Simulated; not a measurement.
# MgSnO3 (model cell, started as cubic perovskite with Sn in the octahedra): following an unstable mode

Which phase does MgSnO3 (model cell, started as cubic perovskite with Sn in the octahedra) fall into along its unstable mode, and how much energy does it gain?

Main program and level: unnamed code; DFT PBEsol, scalar-relativistic, plane waves, PAW; PAW set soft_1.

The structure was built from a prototype and need not be the compound's stable phase.

**1. Starting point**

It takes space group Pm-3m (No. 221, cubic). The conventional cell has a = 3.986 Å, b = 3.986 Å, c = 3.986 Å, α = 90.00°, β = 90.00°, γ = 90.00°. Nearest to Mg lie 12 O at 2.82 Å. Nearest to Sn lie 6 O at 1.99 Å. Nearest to O lie 2 Sn at 1.99 Å. Farther neighbours and most contacts between anions are not listed.

Structure file:

```cif
data_structure
_symmetry_space_group_name_H-M 'Pm-3m'
_symmetry_Int_Tables_number 221
_cell_length_a 3.9859
_cell_length_b 3.9859
_cell_length_c 3.9859
_cell_angle_alpha 90.000
_cell_angle_beta 90.000
_cell_angle_gamma 90.000
_cell_volume 63.32
loop_
_atom_site_label
_atom_site_type_symbol
_atom_site_symmetry_multiplicity
_atom_site_Wyckoff_symbol
_atom_site_fract_x
_atom_site_fract_y
_atom_site_fract_z
_atom_site_occupancy
Mg1 Mg 1 a 0.00000 0.00000 0.00000 1
Sn1 Sn 1 b 0.50000 0.50000 0.50000 1
O1 O 3 c 0.50000 0.50000 0.00000 1
```

**2. Response at finite wavevector**

The cell comes from relaxations at this level that are not shown. Stability and thermal properties need the whole zone. Linear response on a 2×2×2 q mesh gives force constants as far as a supercell of that size would, and the tensors from the zone-centre run are typed in so that the long-range dipole term is interpolated apart.

input.yaml

```yaml
crystal:
  lattice:
    - [3.9858775945, 0.0, 0.0]
    - [0.0, 3.9858775945, 0.0]
    - [0.0, 0.0, 3.9858775945]
  atoms:
    - { symbol: Mg, position: [0.0, 0.0, 0.0] }
    - { symbol: Sn, position: [0.5, 0.5, 0.5] }
    - { symbol: O, position: [0.5, 0.5, 0.0] }
    - { symbol: O, position: [0.5, 0.0, 0.5] }
    - { symbol: O, position: [0.0, 0.5, 0.5] }
kpoints:
  mp_grid: { grid: [12, 12, 12] }
hamiltonian:
  xc: pbesol
  pseudopotentials: { kind: paw, paw: { folder: soft_1 }, xc_functional: pbe }
scf:
  occupations: { method: fixed }
output:
  eigenvalues: true
phonons:
  method: dfpt
  qmesh: [2, 2, 2]
  temperatures: { t_max: 1000, t_step: 50 }
  qpath:
    path:
      - [[0.0, 0.0, 0.0], [0.0, 0.5, 0.0], [0.5, 0.5, 0.0], [0.0, 0.0, 0.0], [0.5, 0.5, 0.5], [0.0, 0.5, 0.0]]
      - [[0.5, 0.5, 0.5], [0.5, 0.5, 0.0]]
    npoints: 10
  non_analytic_term:
    high_frequency_dielectric_tensor: [[4.2923, 0.0, 0.0], [0.0, 4.2923, 0.0], [0.0, 0.0, 4.2923]]
    born_effective_charges:
      - { species: Mg, tensor: [[2.6599, 0.0, 0.0], [0.0, 2.6599, 0.0], [0.0, 0.0, 2.6599]] }
      - { species: Sn, tensor: [[3.9691, 0.0, 0.0], [0.0, 3.9691, 0.0], [0.0, 0.0, 3.9691]] }
      - { species: O, tensor: [[-1.7405, 0.0, 0.0], [0.0, -1.7405, 0.0], [0.0, 0.0, -3.1479]] }
      - { species: O, tensor: [[-1.7405, 0.0, 0.0], [0.0, -3.1479, 0.0], [0.0, 0.0, -1.7405]] }
      - { species: O, tensor: [[-3.1479, 0.0, 0.0], [0.0, -1.7405, 0.0], [0.0, 0.0, -1.7405]] }
    source: "zone-centre run at this cell"
```

Started as:

```sh
dft run input.yaml --threads 8 --pin off --max-ram 16384MiB --backend cpu --events-out ev --progress --plain --runs-dir out
```

Numbers of over 12 decimals in the logs are rounded to 6 here.

Log:

```text
Engine: dft, aarch64-unknown-linux-gnu
Pseudopotentials: kind: paw
Pseudopotential: Mg, paw, valence charge 10, recommended cutoff 420 eV (normal), soft_1/Mg.paw
Pseudopotential: Sn, paw, valence charge 14, recommended cutoff 420 eV (normal), soft_1/Sn.paw
Pseudopotential: O, paw, valence charge 6, recommended cutoff 420 eV (normal), soft_1/O.paw
Functional definition: PBEsol
  exchange = pbesol_x
  correlation = pbesol_c
Crystal: 5 atoms, lattice volume = 63.325 Å³
Basis set: ecut = 420 eV, 1237 PW (Γ), exchange–correlation on 54×54×54 points (8 copies of the dense FFT grid, shifted against one another)
Bands: 26, of which v1, the nominal top of the filled ones, is band 21 counted from 1 (20 counted from 0)
Symmetry: 48 space group operations
k-points: 84 of 1728
Non-local potential: Mg, projectors of the file, l = 0: 3, l = 1: 2, l = 2: 1
Non-local potential: Sn, projectors of the file, l = 0: 2, l = 1: 2, l = 2: 2, l = 3: 1
Non-local potential: O, projectors of the file, l = 0: 2, l = 1: 2, l = 2: 1
PAW form: soft (Blöchl's): semilocal exchange-correlation on the pseudo side does not see the compensation charge
PAW frozen core: Mg, regenerated for the run's functional, and the local potential with it (the file was generated under x = pbe(κ = 0.804, μ = 0.219515), c = pbe(β = 0.066725))
PAW frozen core: Sn, regenerated for the run's functional, and the local potential with it (the file was generated under x = pbe(κ = 0.804, μ = 0.219515), c = pbe(β = 0.066725))
PAW frozen core: O, regenerated for the run's functional, and the local potential with it (the file was generated under x = pbe(κ = 0.804, μ = 0.219515), c = pbe(β = 0.066725))
PAW one-centre angular grid: Mg, 110 points (default); XC on 64 Gauss nodes
PAW one-centre angular grid: Sn, 590 points (default); XC on 64 Gauss nodes
PAW one-centre angular grid: O, 110 points (default); XC on 64 Gauss nodes
Initial density: superposition of atomic densities (chi_scale 0.1, normalization cell, long waves kept (reshape's long-wave potential 0.02 eV rms))
Initial wavefunctions: pseudopotential atomic-orbital guess
Functional: x = pbesol(κ = 0.804, μ = 0.123457), c = pbesol(β = 0.046)
SCF iter   1: F=—  HF=-9544.735854 eV  |F-HF|=—  |Δ(HF+E_count)|=         —  Δρ=6.62e-2  dr2=2.04e0  ethr=3.10e-3  ⟨swp⟩=4.4  Hψ=9447  notcnv=0  defer=238
preconditioner: auto → Resta (q_TF=auto, 2.548 Å⁻¹)  ε∞=3.4  [insulator: Δε(μ)=1.338 eV  Ē_g=17.431 eV  n_scr=18 (ndim 8)  ℏωp=27.2 eV  f_vac=0.000  ε∞_Penn≈3.4]
SCF iter   2: F=—  HF=-9544.437803 eV  |F-HF|=—  |Δ(HF+E_count)|=   2.98e-1  Δρ=3.40e-2  dr2=3.93e-1  ethr=3.10e-3  ⟨swp⟩=3.0  Hψ=4724  notcnv=0  defer=234
SCF iter   3: F=—  HF=-9544.444301 eV  |F-HF|=—  |Δ(HF+E_count)|=   6.50e-3  Δρ=1.05e-2  dr2=7.51e-2  ethr=9.35e-4  ⟨swp⟩=2.3  Hψ=3803  notcnv=0  defer=243
SCF iter   4: F=—  HF=-9544.443783 eV  |F-HF|=—  |Δ(HF+E_count)|=   5.18e-4  Δρ=2.11e-3  dr2=2.34e-3  ethr=1.79e-4  ⟨swp⟩=2.0  Hψ=2988  notcnv=0  defer=244
SCF iter   5: F=—  HF=-9544.445056 eV  |F-HF|=—  |Δ(HF+E_count)|=   1.27e-3  Δρ=6.33e-4  dr2=3.32e-4  ethr=5.56e-6  ⟨swp⟩=2.4  Hψ=3244  notcnv=0  defer=244
SCF iter   6: F=—  HF=-9544.445061 eV  |F-HF|=—  |Δ(HF+E_count)|=   5.67e-6  Δρ=1.19e-4  dr2=6.25e-6  ethr=7.91e-7  ⟨swp⟩=2.0  Hψ=3061  notcnv=0  defer=244
SCF iter   7: F=—  HF=-9544.445064 eV  |F-HF|=—  |Δ(HF+E_count)|=   2.58e-6  Δρ=2.08e-5  dr2=2.22e-7  ethr=1.49e-8  ⟨swp⟩=2.3  Hψ=3364  notcnv=0  defer=85
SCF iter   8: F=—  HF=-9544.445063 eV  |F-HF|=—  |Δ(HF+E_count)|=   5.22e-7  Δρ=2.70e-6  dr2=3.28e-9  ethr=5.28e-10  ⟨swp⟩=2.2  Hψ=3857  notcnv=0  defer=85
SCF iter   9: F=—  HF=-9544.445063 eV  |F-HF|=—  |Δ(HF+E_count)|=  9.28e-10  Δρ=7.89e-7  dr2=3.73e-10  ethr=7.81e-12  ⟨swp⟩=2.0  Hψ=3724  notcnv=0  defer=85
SCF iter  10: F=—  HF=-9544.445063 eV  |F-HF|=—  |Δ(HF+E_count)|=  8.55e-11  Δρ=2.00e-7  dr2=2.40e-11  ethr=1.00e-12  ⟨swp⟩=2.0  Hψ=3614  notcnv=0  defer=85
SCF iter  11: F=-9544.445063 eV  HF=-9544.445063 eV  |F-HF|=0.00e0  |Δ(HF+E_count)|=  9.09e-12  Δρ=4.23e-8  dr2=7.53e-13  ethr=1.00e-12  ⟨swp⟩=12.3  Hψ=12540  notcnv=0
SCF 1 converged in 11 iterations: F = -9544.445063 eV  dr2 = 7.53e-13
  greatest PAW one-centre occupation: 1.000 electrons in one spin orbital (limit 2), on the Mg atom at site 0 (counted from 0), in its partial waves of l = 0
NSCF: frozen V_eff on 84 k-points
NSCF: frozen V_eff on 343 k-points
DFPT response loops at q = (0, 0, 0) (fractional): preconditioner auto → Resta (q_TF=auto, 2.548 Å⁻¹)  ε∞=7.9 (no band partly filled); β = 1.00, the filter's whole step (`scf.mixing.beta` (0.50) is not read by the response loops at its default; to damp them type it under 1.00, their step now; it binds the ground state too); Broyden in place of MSR1
NSCF: frozen V_eff on 686 k-points
DFPT response loops at q = (0, 0, -0.5) (fractional): mixed as the last ones told, above
NSCF: frozen V_eff on 686 k-points
DFPT response loops at q = (0, -0.5, -0.5) (fractional): mixed as the last ones told, above
NSCF: frozen V_eff on 686 k-points
DFPT response loops at q = (-0.5, -0.5, -0.5) (fractional): mixed as the last ones told, above
SCF converged after 11 iterations
Free energy (F): -9544.445063 eV
Harris-Foulkes:  -9544.445063 eV  (|F-HF|=0.00e0)
Internal energy: -9544.445063 eV  (E = F + TS)
E sigma→0 (E₀):  -9544.445063 eV
Fermi energy:    7.770896 eV
--- Per-component energies (eV) ---
  E_band       = -427.224257
  E_kinetic    = 747.495413
  E_local      = -3613.334387  (includes V_loc(G=0)·N_el)
  E_nonlocal   = 502.095595
  E_hartree    = 1414.811600
  E_xc         = -362.253769
  E_vxc        = -386.009636  (∫ρ·V_xc dr)
  E_paw        = -5064.152236  (= ΣΔE_a)
  E_vpaw       = -507.096881  (= ΣTr[D̂ρ^β])
  E_aug_tail   = 0.002413  (compensation charges beyond the density's cutoff)
  E_ewald      = -3169.559258
  E_core_change = 0.449566  (= ΣΔE_core)
  E_smearing   = -0.000000  (= −TS)
  E_closure    = -0.000000  (closes the sum)
  Σ components = -9544.445063   (vs F -9544.445063, Δ=0.00e0)
--- Band table (eV; the first three rows and the last of 84) ---
  k-point 0: bands = [... 17 lower, 6.5373, 6.6502, 6.6502, 6.6502, 8.7445, 10.3816, 16.7264, 16.7264, ... 1 higher]
  k-point 1: bands = [... 17 lower, 6.5257, 6.6158, 6.6370, 6.6370, 9.0060, 10.5674, 16.4230, 16.8410, ... 1 higher]
  k-point 2: bands = [... 17 lower, 6.4734, 6.5247, 6.6201, 6.6201, 9.5782, 11.1054, 15.8278, 17.1628, ... 1 higher]
  k-point 83: bands = [... 17 lower, 7.1930, 7.7709, 7.7709, 7.7709, 10.4172, 15.2963, 15.2963, 15.2963, ... 1 higher]
--- Phonons (Γ-DFPT): 4 representative perturbations + reference (Σ response iterations 15) ---
  ASR residual: 5.868e-5 → 0.000e0 eV/Å²; symmetrization residual: 4.224e-6 eV/Å²
  ASR residual per site (eV/Å²): 5.87e-5 1.18e-5 3.83e-5 3.83e-5 3.83e-5
  Γ frequencies (cm⁻¹): -249.28 -249.28 -249.28 -189.03 -189.03 -189.03 0.00 0.00 0.00 230.33 230.33 230.33 777.94 777.94 777.94
--- Phonons (arbitrary-q DFPT): 4 irreducible q on the 2×2×2 mesh ---
  q = [0.0000, 0.0000, 0.0000] (star 1, of the zone-centre solve; hermiticity 2.62e-7, symmetrization 1.90e-12): -249.28 -249.28 -249.28 -189.03 -189.03 -189.03 -0.00 -0.00 0.00 230.33 230.33 230.33 777.94 777.94 777.94
  q = [0.0000, 0.0000, -0.5000] (star 3, 9 solved perturbations in 2646 linear systems a pass and spin channel, the states on 343 of 1728 k-point pairs; hermiticity 2.09e-7, symmetrization 3.28e-13): -227.13 -227.13 -151.25 -151.25 -149.15 155.74 155.74 167.82 167.82 186.59 209.15 359.55 779.16 779.16 834.16
  q = [0.0000, -0.5000, -0.5000] (star 3, 9 solved perturbations in 2646 linear systems a pass and spin channel, the states on 343 of 1728 k-point pairs; hermiticity 4.09e-7, symmetrization 1.34e-13): -322.92 -242.74 -242.74 -144.83 -57.71 -57.71 148.08 202.77 202.77 316.86 362.50 362.50 651.57 781.61 864.82
  q = [-0.5000, -0.5000, -0.5000] (star 1, 4 solved perturbations in 931 linear systems a pass and spin channel, the states on 343 of 1728 k-point pairs; hermiticity 3.92e-8, symmetrization 2.06e-13): -325.45 -325.45 -325.45 -223.06 -223.06 -223.06 295.84 295.84 295.84 349.07 349.07 349.07 649.71 649.71 891.20
  sum rule: each row above includes the acoustic sum rule's correction from the zone centre's row sums; it moved no ω² by more than (0.81 cm⁻¹)²
  mesh force constants: q→R imaginary residual 6.34e-18; ASR residual 5.868e-5 → 0.000e0 eV/Å²; symmetrization residual 4.974e-14 eV/Å²
  interpolated dispersion: 63 rows × 15 modes
  density of states and harmonic sums: on the 16×16×16 q-mesh, interpolated from the force constants of a 2×2×2 supercell (with the dipole–dipole term of supplied tensors)
  largest difference from the sums on the solved wave vectors: F 9.11e-2 eV, S 1.38e-4 and C_V 4.61e-5 eV/K
  zero-point energy: 0.239637 eV/cell   skipped modes (ω ≤ 0): 904, of them read as no rigid motion or as one in doubt: 901 (5.459e0 modes/cell left out, lowest -325.45 cm⁻¹)   left out of the sums: 3.64e-1 of the cell's modes: C_V's classical limit lies that fraction below 3 k_B per atom; for a crystal, a wire or a layer, F and S can be off by more, and a phonons.interpolated_qmesh denser along its periods is the remedy for the sampling
```

It took 3.7 min on 8 threads of Arm Neoverse V2, shared host; peak memory 1.6 GiB; 23 min of CPU time.

The column dr2 measures how far the density is from self-consistency, as an energy; F and HF (Harris–Foulkes) agree once it is small.

This step gave:

| Quantity | Value |
| --- | --- |
| gap on the k-mesh | 0.9736 eV |
| volume per atom | 12.66 Å³ |
| sum-rule residual before enforcement | 5.87e-5 eV/Å² |
| lowest frequency on the path | -325.5 cm⁻¹ |
| point group | m-3m |
| highest frequency on the path or at a solved wavevector | 891.3 cm⁻¹ |
| highest optical mode at the zone centre (no LO-TO term) | 777.9 cm⁻¹ |
| lowest optical zone-centre mode | -249.3 cm⁻¹ |
| lowest mode on the q mesh (acoustic modes at Γ apart) | -325.4 cm⁻¹ |

Frequencies (cm⁻¹) solved at each irreducible wavevector; negative means imaginary. Frequencies by wavevector, by row:

```csv
q in reciprocal lattice units,star,mode 1,mode 2,mode 3,mode 4,mode 13,mode 14,mode 15
0 0 0,1,-249.3,-249.3,-249.3,-189,777.9,777.9,777.9
0 0 -0.5,3,-227.1,-227.1,-151.2,-151.2,779.2,779.2,834.2
0 -0.5 -0.5,3,-322.9,-242.7,-242.7,-144.8,651.6,781.6,864.8
-0.5 -0.5 -0.5,1,-325.4,-325.4,-325.4,-223.1,649.7,649.7,891.2
```

Interpolated from a 2×2×2 q mesh, rough between the solved points, with the LO-TO term (at Γ the limit along the path; where Γ stands inside the path, tables give the limit on arrival). The phonon branches at the labelled points (cm⁻¹):

```csv
point,branch 1,branch 2,branch 3,branch 4,branch 12,branch 13,branch 14,branch 15
Γ,-249,-249,-189,-189,316,778,778,858
halfway,-239,-239,-170,-167,333,778,778,847
X,-227,-227,-151,-151,360,779,779,834
halfway,-279,-222,-204,-202,369,704,780,863
M,-323,-243,-243,-145,362,652,782,865
halfway,-261,-223,-220,-174,345,729,780,867
Γ,-249,-249,-189,-189,316,778,778,858
halfway,-251,-251,-248,-185,358,727,727,884
R,-326,-326,-326,-223,349,650,650,891
halfway,-275,-274,-228,-218,371,690,725,884
X,-227,-227,-151,-151,360,779,779,834
jump to R,-326,-326,-326,-223,349,650,650,891
halfway,-324,-272,-272,-208,359,651,709,887
M,-323,-243,-243,-145,362,652,782,865
```

Symmetry leaves 4 wavevectors to solve. The lowest mode among them, the acoustic zeros apart, lies at q = (-0.5, -0.5, -0.5) and is imaginary, 325.4i cm⁻¹, so the energy falls along it.

**3. The mode frozen in, largest atomic shift 0 Å**

The mode followed lies at q = (-0.5, -0.5, -0.5) with frequency 325.5i cm⁻¹ and is 3-fold degenerate, the softest among the wavevectors solved. At small amplitude the distorted cell has space group no. 140 by a symmetry search on the positions. The undistorted cell that holds it gives the zero of energy on the same k mesh.

System of this step: MgSnO3 (model cell, started as cubic perovskite with Sn in the octahedra). The structure is cubic, space group Pm-3m (No. 221). The conventional cell has a = 3.986 Å, b = 3.986 Å, c = 3.986 Å, α = 90.00°, β = 90.00°, γ = 90.00°. Nearest to Mg lie 12 O at 2.82 Å. Nearest to Sn lie 6 O at 1.99 Å. Nearest to O lie 2 Sn at 1.99 Å. Farther neighbours and most contacts between anions are not listed.

input.yaml

```yaml
crystal:
  lattice:
    - [3.9858775945, 3.9858775945, 0.0]
    - [3.9858775945, 0.0, 3.9858775945]
    - [3.9858775945, 0.0, -3.9858775945]
  atoms:
    - { symbol: Mg, position: [0.0, 0.0, 0.0] }
    - { symbol: Mg, position: [0.0, 0.5, 0.5] }
    - { symbol: Sn, position: [0.5, 0.25, 0.75] }
    - { symbol: Sn, position: [0.5, 0.75, 0.25] }
    - { symbol: O, position: [0.5, 0.0, 0.0] }
    - { symbol: O, position: [0.5, 0.5, 0.5] }
    - { symbol: O, position: [0.0, 0.5, 0.0] }
    - { symbol: O, position: [0.0, 0.0, 0.5] }
    - { symbol: O, position: [0.5, 0.0, 0.5] }
    - { symbol: O, position: [0.5, 0.5, 0.0] }
kpoints:
  mp_grid: { grid: [6, 6, 6] }
hamiltonian:
  xc: pbesol
  pseudopotentials: { kind: paw, paw: { folder: soft_1 }, xc_functional: pbe }
scf:
  occupations: { method: gaussian, width: 0.02 }
output:
  forces: true
  stress: true
  eigenvalues: true
```

Log:

```text
[...]
Crystal: 10 atoms, lattice volume = 126.649 Å³
Basis set: ecut = 420 eV, 2445 PW (Γ), exchange–correlation on 80×80×80 points (8 copies of the dense FFT grid, shifted against one another)
Bands: 52, of which v1, the nominal top of the filled ones, is band 42 counted from 1 (41 counted from 0)
Symmetry: 96 space group operations
[...]
k-points: 16 of 216
[...]
k-point 0: bands = [... 38 lower, 7.1931, 7.7709, 7.7709, 7.7709, 8.7446, 10.3817, 10.4172, 15.2963, ... 3 higher]
  k-point 1: bands = [... 38 lower, 6.8480, 7.6178, 7.6178, 7.6862, 9.4042, 10.7393, 10.9091, 14.8340, ... 3 higher]
  k-point 2: bands = [... 38 lower, 6.9062, 7.3613, 7.3613, 7.4642, 10.5546, 11.4643, 12.1527, 13.9876, ... 3 higher]
  k-point 15: bands = [... 38 lower, 6.5603, 6.8289, 6.8806, 7.4949, 12.2127, 12.4038, 13.2856, 14.2021, ... 3 higher]
[key lines of the parts left out:]
SCF converged after 7 iterations
Free energy (F): -19088.890351 eV
Fermi energy:    8.257935 eV
P = ⅓ Tr σ = -0.0007 GPa (-0.007 kbar)
```

The job ended after 1.3 s (8 threads; peak memory 0.6 GiB; 7.8 s of CPU time).

This step gave:

- pressure: -6.86e-4 GPa
- gap on the k-mesh: 0.9737 eV
- energy from the undistorted cell: 0 meV/atom

At this level the gap is 0.97 eV on the k-mesh of the self-consistent run, which can miss the band edges.

**4. The mode frozen in, largest atomic shift 0.6 Å**

The atoms are moved along the unstable eigenvector, the largest shift by 0.6 Å, with the cell fixed.

input.yaml, the sections that differ from step 3:

```yaml
crystal:
  lattice:
    - [3.9858775945, 3.9858775945, 0.0]
    - [3.9858775945, 0.0, 3.9858775945]
    - [3.9858775945, 0.0, -3.9858775945]
  atoms:
    - { symbol: Mg, position: [0.0, 0.0, 0.0] }
    - { symbol: Mg, position: [0.0, 0.5, 0.5] }
    - { symbol: Sn, position: [0.5, 0.25, 0.75] }
    - { symbol: Sn, position: [0.5, 0.75, 0.25] }
    - { symbol: O, position: [0.5, 0.0752657333, 0.0752657333] }
    - { symbol: O, position: [0.5, 0.4247342667, 0.4247342667] }
    - { symbol: O, position: [0.0, 0.5, 0.0] }
    - { symbol: O, position: [0.0, 0.0, 0.5] }
    - { symbol: O, position: [0.5, -0.0752657333, 0.5752657333] }
    - { symbol: O, position: [0.5, 0.5752657333, -0.0752657333] }
# kpoints, hamiltonian, scf, output: as in step 3
```

Log:

```text
[...]
Crystal: 10 atoms, lattice volume = 126.649 Å³
Basis set: ecut = 420 eV, 2445 PW (Γ), exchange–correlation on 80×80×80 points (8 copies of the dense FFT grid, shifted against one another)
Bands: 52, of which v1, the nominal top of the filled ones, is band 42 counted from 1 (41 counted from 0)
Symmetry: 16 space group operations
[...]
k-points: 30 of 216
[...]
k-point 0: bands = [... 38 lower, 6.9339, 6.9339, 7.3236, 7.3236, 8.6788, 11.2655, 12.3743, 14.9060, ... 5 higher]
  k-point 1: bands = [... 38 lower, 6.8599, 6.9503, 7.2122, 7.2500, 9.4179, 11.4750, 12.4853, 14.4673, ... 5 higher]
  k-point 2: bands = [... 38 lower, 6.7664, 6.9350, 7.0050, 7.0397, 10.7057, 12.1142, 12.6969, 13.5440, ... 5 higher]
  k-point 29: bands = [... 38 lower, 6.6400, 6.6723, 7.0158, 7.0158, 12.7515, 12.7849, 12.9553, 14.3163, ... 5 higher]
[key lines of the parts left out:]
SCF converged after 8 iterations
Free energy (F): -19091.264672 eV
Fermi energy:    8.001338 eV
P = ⅓ Tr σ = -8.2294 GPa (-82.294 kbar)
```

Wall time 1.9 s (8 threads); peak memory 0.65 GiB.

Numbers from this step:

```
pressure                         : -8.229 GPa
gap on the k-mesh                : 1.355 eV
energy from the undistorted cell : -237.4 meV/atom
```

The energy, extrapolated to zero smearing, is -237.43 meV/atom against the undistorted cell.

The run ends at a pressure of -8.23 GPa, with forces up to 0.70 eV/Å.

**5. Energy along the mode, all amplitudes (two of the runs are shown above)**

An imaginary frequency means negative curvature, so the energy should fall and then rise again as anharmonic terms take over.

Numbers from this step:

```
depth at the lowest point sampled  : 237.4 meV/atom
largest atomic shift at that point : 0.6 Å
```

The energy from the parent by largest atomic shift:

```csv
largest atomic shift (Å),energy from the parent (meV/atom)
0.000,0
0.040,-1.99
0.080,-7.87
0.140,-23.4
0.220,-54.7
0.320,-105
0.450,-175
0.600,-237
```

Displacement at unit largest shift by atom:

```csv
atom,x (Å),y (Å),z (Å),size
Mg1,0.00,0.00,0.00,0.00
Mg2,0.00,0.00,0.00,0.00
Sn3,0.00,0.00,0.00,0.00
Sn4,0.00,0.00,0.00,0.00
O5,1.00,0.00,0.00,1.00
O6,-1.00,0.00,0.00,1.00
O7,0.00,0.00,0.00,0.00
O8,0.00,0.00,0.00,0.00
O9,0.00,0.00,-1.00,1.00
O10,0.00,0.00,1.00,1.00
```

The lowest of the steps tried is the last one, at 0.6 Å, 237 meV/atom below the parent; the bottom of the well need not coincide with a step.

(Continued in part 2 of 3.)

[Logs are printed without paths, hosts, clocks, repeated set-up lines and the standing remarks that a program may print on its own settings, such as how far it seeks lower states.]

[Hosts, paths, dates, database ids (printed as entryN), source tags and the programs' standing remarks are cut or masked in the printed files.]
